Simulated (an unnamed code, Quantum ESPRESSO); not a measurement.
# Screening and band shifts of Hf2NF2 MXene, 1 layer, part 3 of 6

Aim: how Hf2NF2 MXene, 1 layer screens a field along its normal, and what the field does to its bands.

Quantum ESPRESSO 7.5; plane-wave DFT, PBE, GBRV ultrasoft pseudopotentials; geometry and cross-check by the unnamed code with PAW datasets.

So far. Step 3 (Ground state: no field): The run needed 20 iterations to bring the estimated error under 1e-09 Ry; the largest force on any atom, held or free, is 0.10 eV/Å. Step 4 (Electrostatic potential): The vacuum is flat to 0.1 meV/Å, so its level is well defined. Inside the slab the curve depends on the local part of the pseudopotentials; only the vacuum level has a meaning of its own.

### Step 5. Bands along a path: no field

The density is frozen and the levels are solved along a path.

File f0.bands.in:

```
&control
  prefix = 'f0.bands'
  outdir = './out'
  pseudo_dir = './pseudo'
  calculation = 'bands'
  tefield = .true.
  dipfield = .true.
/
&system
  ibrav = 0
  nat = 5
  ntyp = 3
  ecutwfc = 40
  ecutrho = 200
  occupations = 'smearing'
  smearing = 'fd'
  degauss = 0.004
  edir = 3
  emaxpos = 0.97
  eopreg = 0.04
  eamp = 0.0
  nbnd = 27
/
&electrons
  conv_thr = 1e-07
  mixing_beta = 0.4
  electron_maxstep = 120
  mixing_mode = 'local-TF'
/
ATOMIC_SPECIES
  F   18.9984  f_pbe_v1.4.uspp.F.UPF
  Hf  178.4900  hf_pbe_v1.uspp.F.UPF
  N   14.0070  n_pbe_v1.2.uspp.F.UPF
CELL_PARAMETERS angstrom
  3.26561512428748 0.00000000000000 0.00000000000000
  -1.63280756214374 2.82810565661563 0.00000000000000
  0.00000000000000 0.00000000000000 21.68407955760000
ATOMIC_POSITIONS crystal
  F   0.333333333333 0.666666666667 0.385346453819
  Hf  0.666666666667 0.333333333333 0.447240407923
  N   -0.000000000000 0.000000000000 0.499999998135
  Hf  0.333333333333 0.666666666667 0.552759589200
  F   0.666666666667 0.333333333333 0.614653550923
K_POINTS crystal_b
4
  0.0000000000 0.0000000000 0.0000000000 14
  0.5000000000 0.0000000000 0.0000000000 14
  0.3333333333 0.3333333333 0.0000000000 14
  0.0000000000 0.0000000000 0.0000000000 1
```

Command:

```bash
$ cp -r out/f0.save out/f0.bands.save
$ cp out/f0.xml out/f0.bands.xml
$ OMP_NUM_THREADS=1 mpirun -n 4 pw.x -nk 4 -in f0.bands.in > f0.bands.out
```

Log:

```text
[banner, memory and clock lines left out]
Program PWSCF v.7.5 starts

          URL

     Presently no symmetry can be used with electric field

     Atomic positions and unit cell read from directory:
     ./out/f0.bands.save/

     G-vector sticks info

     bravais-lattice index     =            0
     lattice parameter (alat)  =       6.1711  a.u.
     unit-cell volume          =    1351.4445 (a.u.)^3
     number of atoms/cell      =            5
     number of atomic types    =            3
     number of electrons       =        43.00
     number of Kohn-Sham states=           27
     kinetic-energy cutoff     =      40.0000  Ry
     charge density cutoff     =     200.0000  Ry
     Exchange-correlation= SLA  PW   PBE  PBE
                           (   1   4   3   4   0   0   0)

     celldm(1)=   6.171118  celldm(2)=   0.000000  celldm(3)=   0.000000
     celldm(4)=   0.000000  celldm(5)=   0.000000  celldm(6)=   0.000000

     crystal axes: (cart. coord. in units of alat)
               a(1) = (   1.000000   0.000000   0.000000 )
               a(2) = (  -0.500000   0.866025   0.000000 )
               a(3) = (   0.000000   0.000000   6.640121 )

     reciprocal axes: (cart. coord. in units 2 pi/alat)
               b(1) = (  1.000000  0.577350 -0.000000 )
               b(2) = (  0.000000  1.154701  0.000000 )
               b(3) = (  0.000000 -0.000000  0.150600 )

     PseudoPot. # 1 for F  read from file:
     ./pseudo/f_pbe_v1.4.uspp.F.UPF
     Pseudo is Ultrasoft, Zval =  7.0
     Generated by new atomic code, or converted to UPF format
     Using radial grid of  799 points,  4 beta functions with:
                l(1) =   0
                l(2) =   0
                l(3) =   1
                l(4) =   1
     Q(r) pseudized with  8 coefficients,  rinner =    0.950   0.950   0.950

     PseudoPot. # 2 for Hf read from file:
     ./pseudo/hf_pbe_v1.uspp.F.UPF
     Pseudo is Ultrasoft + core correction, Zval = 12.0
     Generated by new atomic code, or converted to UPF format
     Using radial grid of  921 points,  8 beta functions with:
                l(1) =   0
                l(2) =   0
                l(3) =   0
                l(4) =   1
                l(5) =   1
                l(6) =   2
                l(7) =   2
                l(8) =   3
     Q(r) pseudized with  6 coefficients,  rinner =    1.200   1.200   1.200
                                                       1.200   1.200   1.200
                                                       1.200

     PseudoPot. # 3 for N  read from file:
     ./pseudo/n_pbe_v1.2.uspp.F.UPF
     Pseudo is Ultrasoft + core correction, Zval =  5.0
     Generated by new atomic code, or converted to UPF format
     Using radial grid of  729 points,  4 beta functions with:
                l(1) =   0
                l(2) =   0
                l(3) =   1
                l(4) =   1
     Q(r) pseudized with  8 coefficients,  rinner =    0.900   0.900   0.900

     atomic species   valence    mass     pseudopotential
     F                 7.00    18.99840     F ( 1.00)
     Hf               12.00   178.49000     Hf( 1.00)
     N                 5.00    14.00700     N ( 1.00)

     No symmetry found

   Cartesian axes

     site n.     atom                  positions (alat units)
         1        F      tau(   1) = (  -0.0000000   0.5773503   2.5587471  )
         2        Hf     tau(   2) = (   0.5000000   0.2886751   2.9697304  )
         3        N      tau(   3) = (   0.0000000   0.0000000   3.3200605  )
         4        Hf     tau(   4) = (  -0.0000000   0.5773503   3.6703906  )
         5        F      tau(   5) = (   0.5000000   0.2886751   4.0813739  )

     number of k points=    43  Fermi-Dirac smearing, width (Ry)=  0.0040
                       cart. coord. in units 2pi/alat
        k(    1) = (   0.0000000   0.0000000   0.0000000), wk =   0.0465116
        k(    2) = (   0.0357143   0.0206197   0.0000000), wk =   0.0465116
        k(    3) = (   0.0714286   0.0412393   0.0000000), wk =   0.0465116
        k(    4) = (   0.1071429   0.0618590   0.0000000), wk =   0.0465116
        k(    5) = (   0.1428571   0.0824786   0.0000000), wk =   0.0465116
        k(    6) = (   0.1785714   0.1030983   0.0000000), wk =   0.0465116
        k(    7) = (   0.2142857   0.1237179   0.0000000), wk =   0.0465116
        k(    8) = (   0.2500000   0.1443376   0.0000000), wk =   0.0465116
        k(    9) = (   0.2857143   0.1649572   0.0000000), wk =   0.0465116
        k(   10) = (   0.3214286   0.1855769   0.0000000), wk =   0.0465116
        k(   11) = (   0.3571429   0.2061965   0.0000000), wk =   0.0465116
        k(   12) = (   0.3928571   0.2268162   0.0000000), wk =   0.0465116
        k(   13) = (   0.4285714   0.2474358   0.0000000), wk =   0.0465116
        k(   14) = (   0.4642857   0.2680555   0.0000000), wk =   0.0465116
        k(   15) = (   0.5000000   0.2886751   0.0000000), wk =   0.0465116
        k(   16) = (   0.4880952   0.3092948   0.0000000), wk =   0.0465116
        k(   17) = (   0.4761905   0.3299144   0.0000000), wk =   0.0465116
        k(   18) = (   0.4642857   0.3505341   0.0000000), wk =   0.0465116
        k(   19) = (   0.4523810   0.3711537   0.0000000), wk =   0.0465116
        k(   20) = (   0.4404762   0.3917734   0.0000000), wk =   0.0465116
        k(   21) = (   0.4285714   0.4123930   0.0000000), wk =   0.0465116
        k(   22) = (   0.4166667   0.4330127   0.0000000), wk =   0.0465116
        k(   23) = (   0.4047619   0.4536324   0.0000000), wk =   0.0465116
        k(   24) = (   0.3928571   0.4742520   0.0000000), wk =   0.0465116
        k(   25) = (   0.3809524   0.4948717   0.0000000), wk =   0.0465116
        k(   26) = (   0.3690476   0.5154913   0.0000000), wk =   0.0465116
        k(   27) = (   0.3571429   0.5361110   0.0000000), wk =   0.0465116
        k(   28) = (   0.3452381   0.5567306   0.0000000), wk =   0.0465116
        k(   29) = (   0.3333333   0.5773503   0.0000000), wk =   0.0465116
        k(   30) = (   0.3095238   0.5361110   0.0000000), wk =   0.0465116
        k(   31) = (   0.2857143   0.4948717   0.0000000), wk =   0.0465116
        k(   32) = (   0.2619048   0.4536324   0.0000000), wk =   0.0465116
        k(   33) = (   0.2380952   0.4123930   0.0000000), wk =   0.0465116
        k(   34) = (   0.2142857   0.3711537   0.0000000), wk =   0.0465116
        k(   35) = (   0.1904762   0.3299144   0.0000000), wk =   0.0465116
        k(   36) = (   0.1666667   0.2886751   0.0000000), wk =   0.0465116
        k(   37) = (   0.1428571   0.2474358   0.0000000), wk =   0.0465116
        k(   38) = (   0.1190476   0.2061965   0.0000000), wk =   0.0465116
[...]
5.7312   5.8747   6.3202

          k = 0.4524 0.3712 0.0000 (  5788 PWs)   bands (ev):

   -60.6879 -60.6651 -30.0834 -29.9052 -29.5405 -29.4806 -29.2721 -29.2598
   -23.7275 -23.7019 -13.9364  -6.7635  -6.1648  -5.5624  -5.5509  -5.4535
    -5.4095  -4.2245  -3.6283  -3.4878  -0.2378   4.1135   4.1261   4.5609
     5.7528   5.9267   6.3432

          k = 0.4405 0.3918 0.0000 (  5792 PWs)   bands (ev):

   -60.6870 -60.6653 -30.0704 -29.8995 -29.5675 -29.4741 -29.2764 -29.2702
   -23.7241 -23.7003 -13.9314  -6.7009  -6.1689  -5.5734  -5.5600  -5.4619
    -5.4026  -4.2216  -3.7107  -3.4955  -0.0742   3.9008   4.0201   4.5609
     5.6541   6.0805   6.3904

          k = 0.4286 0.4124 0.0000 (  5792 PWs)   bands (ev):

   -60.6858 -60.6657 -30.0547 -29.8930 -29.5977 -29.4668 -29.2948 -29.2696
   -23.7204 -23.6987 -13.9258  -6.6281  -6.1699  -5.6096  -5.5598  -5.4598
    -5.4008  -4.2194  -3.7950  -3.5040   0.1161   3.6820   3.8878   4.5844
     5.5770   6.1532   6.4944

          k = 0.4167 0.4330 0.0000 (  5780 PWs)   bands (ev):

   -60.6845 -60.6661 -30.0366 -29.8860 -29.6301 -29.4592 -29.3136 -29.2705
   -23.7164 -23.6970 -13.9197  -6.5470  -6.1665  -5.6539  -5.5649  -5.4517
    -5.4043  -4.2181  -3.8757  -3.5128   0.3301   3.4712   3.7280   4.6223
     5.5191   6.1534   6.6397

          k = 0.4048 0.4536 0.0000 (  5768 PWs)   bands (ev):

   -60.6831 -60.6667 -30.0161 -29.8789 -29.6641 -29.4524 -29.3311 -29.2731
   -23.7123 -23.6955 -13.9136  -6.4599  -6.1582  -5.7020  -5.5800  -5.4407
    -5.4108  -4.2174  -3.9487  -3.5213   0.5657   3.2694   3.5499   4.6668
     5.4782   6.1152   6.7261

          k = 0.3929 0.4743 0.0000 (  5776 PWs)   bands (ev):

   -60.6816 -60.6674 -29.9936 -29.8723 -29.6989 -29.4479 -29.3450 -29.2775
   -23.7084 -23.6943 -13.9077  -6.3693  -6.1444  -5.7511  -5.6104  -5.4290
    -5.4158  -4.2169  -4.0114  -3.5291   0.8208   3.0775   3.3600   4.7123
     5.4532   6.0547   6.7175

          k = 0.3810 0.4949 0.0000 (  5772 PWs)   bands (ev):

   -60.6800 -60.6682 -29.9693 -29.8666 -29.7335 -29.4474 -29.3524 -29.2836
   -23.7047 -23.6934 -13.9022  -6.2778  -6.1253  -5.7992  -5.6579  -5.4178
    -5.4166  -4.2154  -4.0631  -3.5356   1.0938   2.8962   3.1624   4.7548
     5.4448   5.9798   6.7311

          k = 0.3690 0.5155 0.0000 (  5776 PWs)   bands (ev):

   -60.6783 -60.6692 -29.9433 -29.8623 -29.7675 -29.4510 -29.3523 -29.2914
   -23.7015 -23.6930 -13.8974  -6.1880  -6.1014  -5.8448  -5.7199  -5.4135
    -5.4084  -4.2122  -4.1044  -3.5407   1.3828   2.7261   2.9606   4.7906
     5.4552   5.8956   6.7659

          k = 0.3571 0.5361 0.0000 (  5776 PWs)   bands (ev):

   -60.6766 -60.6704 -29.9161 -29.8600 -29.7999 -29.4567 -29.3461 -29.3009
   -23.6986 -23.6930 -13.8937  -6.1025  -6.0738  -5.8865  -5.7907  -5.4084
    -5.4018  -4.2059  -4.1369  -3.5441   1.6854   2.5678   2.7573   4.8166
     5.4876   5.8064   6.8192

          k = 0.3452 0.5567 0.0000 (  5788 PWs)   bands (ev):

   -60.6749 -60.6717 -29.8879 -29.8598 -29.8303 -29.4614 -29.3361 -29.3118
   -23.6964 -23.6936 -13.8912  -6.0453  -6.0259  -5.9209  -5.8633  -5.4031
    -5.3986  -4.1958  -4.1621  -3.5459   1.9979   2.4230   2.5548   4.8313
     5.5443   5.7151   6.8859

          k = 0.3333 0.5774 0.0000 (  5802 PWs)   bands (ev):

   -60.6733 -60.6733 -29.8618 -29.8618 -29.8553 -29.4632 -29.3240 -29.3240
   -23.6947 -23.6947 -13.8904  -6.0280  -5.9853  -5.9216  -5.9216  -5.3994
    -5.3993  -4.1814  -4.1814  -3.5464   2.2531   2.3556   2.3556   4.8356
     5.6241   5.6241   6.9603

          k = 0.3095 0.5361 0.0000 (  5784 PWs)   bands (ev):

   -60.6769 -60.6701 -29.9044 -29.8699 -29.8000 -29.4554 -29.3512 -29.2974
   -23.6984 -23.6933 -13.8944  -6.1142  -6.0261  -5.8974  -5.8102  -5.4118
    -5.4010  -4.2048  -4.1403  -3.5456   1.9754   2.0448   2.9843   4.8248
     5.4492   5.8335   6.7562

          k = 0.2857 0.4949 0.0000 (  5760 PWs)   bands (ev):

   -60.6815 -60.6674 -29.9350 -29.8784 -29.7435 -29.4334 -29.3798 -29.2712
   -23.7038 -23.6944 -13.9076  -6.2167  -6.0636  -5.8195  -5.7148  -5.4356
    -5.4199  -4.2092  -4.0879  -3.5470   1.6319   1.8599   3.6100   4.8062
     5.2898   6.0544   6.4651

          k = 0.2619 0.4536 0.0000 (  5768 PWs)   bands (ev):

   -60.6868 -60.6653 -29.9497 -29.8801 -29.6935 -29.4050 -29.4020 -29.2480
   -23.7104 -23.6981 -13.9316  -6.2727  -6.0865  -5.7492  -5.6461  -5.4651
    -5.4530  -4.1943  -4.0313  -3.5564   1.3382   1.7243   4.1409   4.7890
     5.1504   6.1113   6.2009

          k = 0.2381 0.4124 0.0000 (  5776 PWs)   bands (ev):

   -60.6930 -60.6638 -29.9499 -29.8701 -29.6548 -29.4195 -29.3655 -29.2291
   -23.7179 -23.7043 -13.9668  -6.2719  -6.0949  -5.7143  -5.6094  -5.4905
    -5.4772  -4.1629  -3.9752  -3.5763   1.1043   1.6399   4.4947   4.7657
     5.0336   5.7151   6.1657

          k = 0.2143 0.3712 0.0000 (  5772 PWs)   bands (ev):

   -60.6997 -60.6631 -29.9410 -29.8454 -29.6292 -29.4167 -29.3275 -29.2153
   -23.7259 -23.7133 -14.0131  -6.2133  -6.0884  -5.7395  -5.6337  -5.4855
    -5.4622  -4.1213  -3.9204  -3.6041   0.9369   1.6074   4.6200   4.7082
     4.9294   5.2917   5.8579

          k = 0.1905 0.3299 0.0000 (  5788 PWs)   bands (ev):

   -60.7068 -60.6630 -29.9324 -29.8057 -29.6074 -29.3974 -29.2907 -29.2069
   -23.7342 -23.7253 -14.0688  -6.1058  -6.0672  -5.7967  -5.7133  -5.4613
    -5.4231  -4.0772  -3.8670  -3.6318   0.8402   1.6264   4.5514   4.5656
     4.7627   4.9004   5.4909

          k = 0.1667 0.2887 0.0000 (  5782 PWs)   bands (ev):

   -60.7142 -60.6634 -29.9344 -29.7525 -29.5735 -29.3695 -29.2569 -29.2036
   -23.7428 -23.7406 -14.1313  -6.0449  -5.9886  -5.8231  -5.8124  -5.4456
    -5.3841  -4.0351  -3.8172  -3.6485   0.8155   1.6942   4.2784   4.3240
     4.4147   4.7504   5.2196

          k = 0.1429 0.2474 0.0000 (  5776 PWs)   bands (ev):

   -60.7214 -60.6644 -29.9503 -29.6886 -29.5205 -29.3395 -29.2278 -29.2049
   -23.7591 -23.7517 -14.1975  -6.0947  -5.9685  -5.8465  -5.7128  -5.4477
    -5.3540  -3.9932  -3.7821  -3.6408   0.8615   1.8029   3.8432   4.0674
     4.0928   4.6804   4.9782

          k = 0.1190 0.2062 0.0000 (  5752 PWs)   bands (ev):

   -60.7282 -60.6656 -29.9756 -29.6177 -29.4544 -29.3100 -29.2121 -29.2023
   -23.7801 -23.7607 -14.2633  -6.2419  -5.9792  -5.7810  -5.5509  -5.4668
    -5.3352  -3.9397  -3.7743  -3.6024   0.9738   1.9349   3.4295   3.7326
     3.8779   4.6463   4.7112

          k = 0.0952 0.1650 0.0000 (  5751 PWs)   bands (ev):

   -60.7342 -60.6669 -30.0039 -29.5446 -29.3876 -29.2802 -29.2201 -29.1856
   -23.8024 -23.7694 -14.3247  -6.4124  -5.9650  -5.6844  -5.4912  -5.4223
    -5.3291  -3.8561  -3.7892  -3.5495   1.1449   2.0522   3.1006   3.3479
     3.7798   4.4386   4.6505

          k = 0.0714 0.1237 0.0000 (  5757 PWs)   bands (ev):

   -60.7393 -60.6682 -30.0301 -29.4739 -29.3349 -29.2456 -29.2322 -29.1743
   -23.8238 -23.7774 -14.3777  -6.5719  -5.9174  -5.6128  -5.4834  -5.3655
    -5.3311  -3.8193  -3.7331  -3.4999   1.3623   2.0922   2.8914   2.9959
     3.7225   4.2340   4.6764

          k = 0.0476 0.0825 0.0000 (  5793 PWs)   bands (ev):

   -60.7431 -60.6692 -30.0510 -29.4102 -29.3043 -29.2484 -29.2070 -29.1685
   -23.8419 -23.7839 -14.4186  -6.7002  -5.8379  -5.6123  -5.4081  -5.4067
    -5.3157  -3.8570  -3.5914  -3.4622   1.6029   2.0323   2.6258   2.9052
     3.5708   4.2312   4.5476

          k = 0.0238 0.0412 0.0000 (  5793 PWs)   bands (ev):

   -60.7454 -60.6699 -30.0642 -29.3578 -29.2898 -29.2691 -29.1770 -29.1664
   -23.8539 -23.7882 -14.4444  -6.7830  -5.7336  -5.6277  -5.4965  -5.3358
    -5.3092  -3.8899  -3.4763  -3.4394   1.8178   1.9487   2.4138   2.9263
     3.3661   4.3663   4.4533

          k = 0.0000 0.0000 0.0000 (  5807 PWs)   bands (ev):

   -60.7462 -60.6701 -30.0687 -29.3302 -29.2856 -29.2856 -29.1660 -29.1660
   -23.8582 -23.7897 -14.4533  -6.8117  -5.6342  -5.6342  -5.5924  -5.3078
    -5.3078  -3.9033  -3.4319  -3.4319   1.9127   1.9127   2.3390   2.9400
     3.2695   4.4216   4.4387

     XML data file, pseudopotentials, collected wavefunctions

[key lines of the parts left out:]
Dipole field          0.0000 Ry au,
```

Band numbers count within the set of bands kept for display. The electronic bands at the labelled points (eV, zero at the Fermi level; # counts the bands kept):

| point | #4 | #5 | #6 | #7 | #8 | #9 | #10 | #11 |
| --- | --- | --- | --- | --- | --- | --- | --- | --- |
| Γ | -6.35 | -5.88 | -5.88 | -0.54 | -0.54 | -0.11 | 0.49 | 0.82 |
| halfway | -6.48 | -6.18 | -5.98 | -2.08 | 0.43 | 0.73 | 1.26 | 1.94 |
| M | -6.68 | -5.92 | -5.89 | -3.00 | 1.74 | 2.22 | 2.57 | 2.66 |
| halfway | -6.67 | -6.32 | -5.96 | -2.12 | 1.02 | 1.28 | 2.17 | 3.07 |
| K | -6.63 | -6.63 | -5.99 | -0.19 | -0.09 | -0.09 | 2.39 | 3.18 |
| halfway | -6.48 | -6.27 | -6.10 | -1.63 | -0.75 | 1.83 | 1.88 | 1.97 |
| Γ | -6.35 | -5.88 | -5.88 | -0.54 | -0.54 | -0.11 | 0.49 | 0.82 |

### Step 6. Ground state: field 0.1 V/Å

eamp is the field in Hartree atomic units (1 a.u. = 51.42 V/Å). With dipfield on, it is the field in the vacuum beside an isolated sheet. The run starts from the density of the one before.

File f1.in:

```
&control
  prefix = 'f1'
  outdir = './out'
  pseudo_dir = './pseudo'
  calculation = 'scf'
  tprnfor = .true.
  tefield = .true.
  dipfield = .true.
/
&system
  ibrav = 0
  nat = 5
  ntyp = 3
  ecutwfc = 40
  ecutrho = 200
  occupations = 'smearing'
  smearing = 'fd'
  degauss = 0.004
  edir = 3
  emaxpos = 0.97
  eopreg = 0.04
  eamp = 0.00194469
/
&electrons
  conv_thr = 1e-09
  mixing_beta = 0.4
  electron_maxstep = 120
  mixing_mode = 'plain'
  startingpot = 'file'
/
ATOMIC_SPECIES
  F   18.9984  f_pbe_v1.4.uspp.F.UPF
  Hf  178.4900  hf_pbe_v1.uspp.F.UPF
  N   14.0070  n_pbe_v1.2.uspp.F.UPF
CELL_PARAMETERS angstrom
  3.26561512428748 0.00000000000000 0.00000000000000
  -1.63280756214374 2.82810565661563 0.00000000000000
  0.00000000000000 0.00000000000000 21.68407955760000
ATOMIC_POSITIONS crystal
  F   0.333333333333 0.666666666667 0.385346453819
  Hf  0.666666666667 0.333333333333 0.447240407923
  N   -0.000000000000 0.000000000000 0.499999998135
  Hf  0.333333333333 0.666666666667 0.552759589200
  F   0.666666666667 0.333333333333 0.614653550923
K_POINTS automatic
  12 12 1 0 0 0
```

Command:

```bash
$ cp -r out/f0.save out/f1.save
$ OMP_NUM_THREADS=1 mpirun -n 4 pw.x -nk 4 -in f1.in > f1.out
```

Log:

```text
[banner, memory and clock lines left out]
Program PWSCF v.7.5 starts
[...]
number of electrons       =        43.00
     number of Kohn-Sham states=           26
     kinetic-energy cutoff     =      40.0000  Ry
     charge density cutoff     =     200.0000  Ry
[...]
number of k points=    74  Fermi-Dirac smearing, width (Ry)=  0.0040
[...]
Dense  grid:    64385 G-vectors     FFT dimensions: (  27,  27, 192)
[...]
The initial density is read from file :
[...]
negative rho (up, down):  2.149E-01 0.000E+00
[...]
Starting wfcs are   38 randomized atomic wfcs
[...]
negative rho (up, down):  2.149E-01 0.000E+00
[...]
estimated scf accuracy    <       0.01495218 Ry
[...]
negative rho (up, down):  2.149E-01 0.000E+00
[...]
estimated scf accuracy    <       0.35294083 Ry
[...]
negative rho (up, down):  2.149E-01 0.000E+00
[...]
estimated scf accuracy    <       0.00015535 Ry
[...]
negative rho (up, down):  2.149E-01 0.000E+00
[...]
estimated scf accuracy    <       0.00001271 Ry
[...]
negative rho (up, down):  2.149E-01 0.000E+00
[...]
estimated scf accuracy    <       0.00000089 Ry
[...]
negative rho (up, down):  2.149E-01 0.000E+00
[...]
estimated scf accuracy    <       0.00000082 Ry
[...]
negative rho (up, down):  2.149E-01 0.000E+00
[...]
estimated scf accuracy    <       0.00000001 Ry
[...]
negative rho (up, down):  2.149E-01 0.000E+00
[...]
estimated scf accuracy    <       0.00000002 Ry
[...]
negative rho (up, down):  2.149E-01 0.000E+00
[...]
estimated scf accuracy    <          2.9E-09 Ry
[...]
negative rho (up, down):  2.149E-01 0.000E+00
[...]
estimated scf accuracy    <          3.8E-09 Ry
[...]
negative rho (up, down):  2.149E-01 0.000E+00
[...]
Computed dipole along edir(3) :
        Dipole                0.0517 Ry au,          0.1315 Debye
        Dipole field          0.0005 Ry au,
        E field amplitude [Ha a.u.]:  1.9447E-03
        Potential amp.        0.1151 Ry
        Total length         39.3379 bohr
[...]
the Fermi energy is     2.4629 ev
!    total energy              =    -435.83624086 Ry
     estimated scf accuracy    <          5.2E-10 Ry
     smearing contrib. (-TS)   =      -0.00128840 Ry
     internal energy E=F+TS    =    -435.83495246 Ry
[...]
one-electron contribution =   -2606.97933084 Ry
     hartree contribution      =    1308.27865647 Ry
     xc contribution           =    -175.93457312 Ry
     ewald contribution        =    1038.80047139 Ry
     electric field correction =      -0.00017635 Ry
     convergence has been achieved in  11 iterations
     negative rho (up, down):  2.149E-01 0.000E+00
[...]
Total force =     0.006172     Total SCF correction =     0.000129
[...]
```

Read from the output:

| Property | Result |
| --- | --- |
| free energy | -5929.8541 eV |
| energy at zero smearing | -5929.8454 eV |
| Fermi energy | 2.463 eV |
| dipole along the normal | 0.02738 e·Å |

The dipole goes from 0.0000 to 0.0274 e Å, 0.2738 e Å per V/Å.

### Step 7. Potential by pp.x

File f1.pot.in:

```
&inputpp
  prefix = 'f1'
  outdir = './out'
  filplot = 'f1.pot.dat'
  plot_num = 11
/
```

Command:

```bash
$ OMP_NUM_THREADS=1 mpirun -n 4 pp.x -in f1.pot.in > f1.pot.out
```

Numbers from this step:

* slope of the potential above: 0.1000 eV/Å
* upper vacuum line continued to the top atoms, over the Fermi level: 3.229 eV
* slope of the potential below: 0.09991 eV/Å
* lower vacuum line continued to the bottom atoms, over the Fermi level: 3.268 eV

The slope in the vacuum is 0.100 eV/Å for an applied 0.10 V/Å, as it should be.

(Continued in part 4 of 6.)

[Logs are printed without paths, hosts, clocks, repeated set-up lines and the standing remarks that a program may print on its own settings, such as how far it seeks lower states.]

[Hosts, paths, dates, database ids (printed as entryN), source tags and the programs' standing remarks are cut or masked in the printed files.]

[Maps of the electrostatic potential energy from the unnamed code leave out the sawtooth potential of an applied field or a dipole correction, so their vacuum need not be flat; planar profiles and work functions include it.]
